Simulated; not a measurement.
## In in Cu(111), 2x2: scattering by a point defect

The cell holds 44 atoms: 43 Cu and 1 In. Its edges and angles: a = 5.112 Å, b = 5.112 Å, c = 23.005 Å, α = 86.8°, β = 93.2°, γ = 120.0°. It derives from Cu. Regions: lead, 24 atoms (24 Cu); scattering region, 20 atoms (19 Cu and 1 In). The structure is stacked along c, and the current runs across the ab planes.

* method: plane-wave DFT, PBE, PAW files; ballistic transport by layer matching (Landauer), zero bias; PAW set soft_1 (and 1 further level or step)
* program: unnamed code
* settings of one run: cutoff 420 eV, 5×5×1 k-mesh, Fermi-Dirac occupations, smearing width 0.1 eV, face Cu(111), defect In, site substitutional, lateral cell 2x2, PAW set soft 1
* cost: 2 runs, 8.7 min in all on 4 threads of Arm Neoverse V1, shared host (the runs of this entry)
* share of channels that pass, rigid: 0.945
* area resistance, rigid: 0.0538 fΩ m²
* resistivity per at.% from the area resistance, times 3/4, rigid: 0.774 µΩ cm

The plane of defects adds 0.054 fΩ m². Scaled to one atomic per cent that is 1.0 µΩ cm as it stands and 0.77 with the factor 3/4 for isotropic scattering on a spherical Fermi surface. These are rough estimates of the dilute value, not bounds. One In in each 2x2 cell reflects 5.5 % of the lead's channels.

[Hosts, paths, dates, database ids (printed as entryN), source tags and the programs' standing remarks are cut or masked in the printed files.]
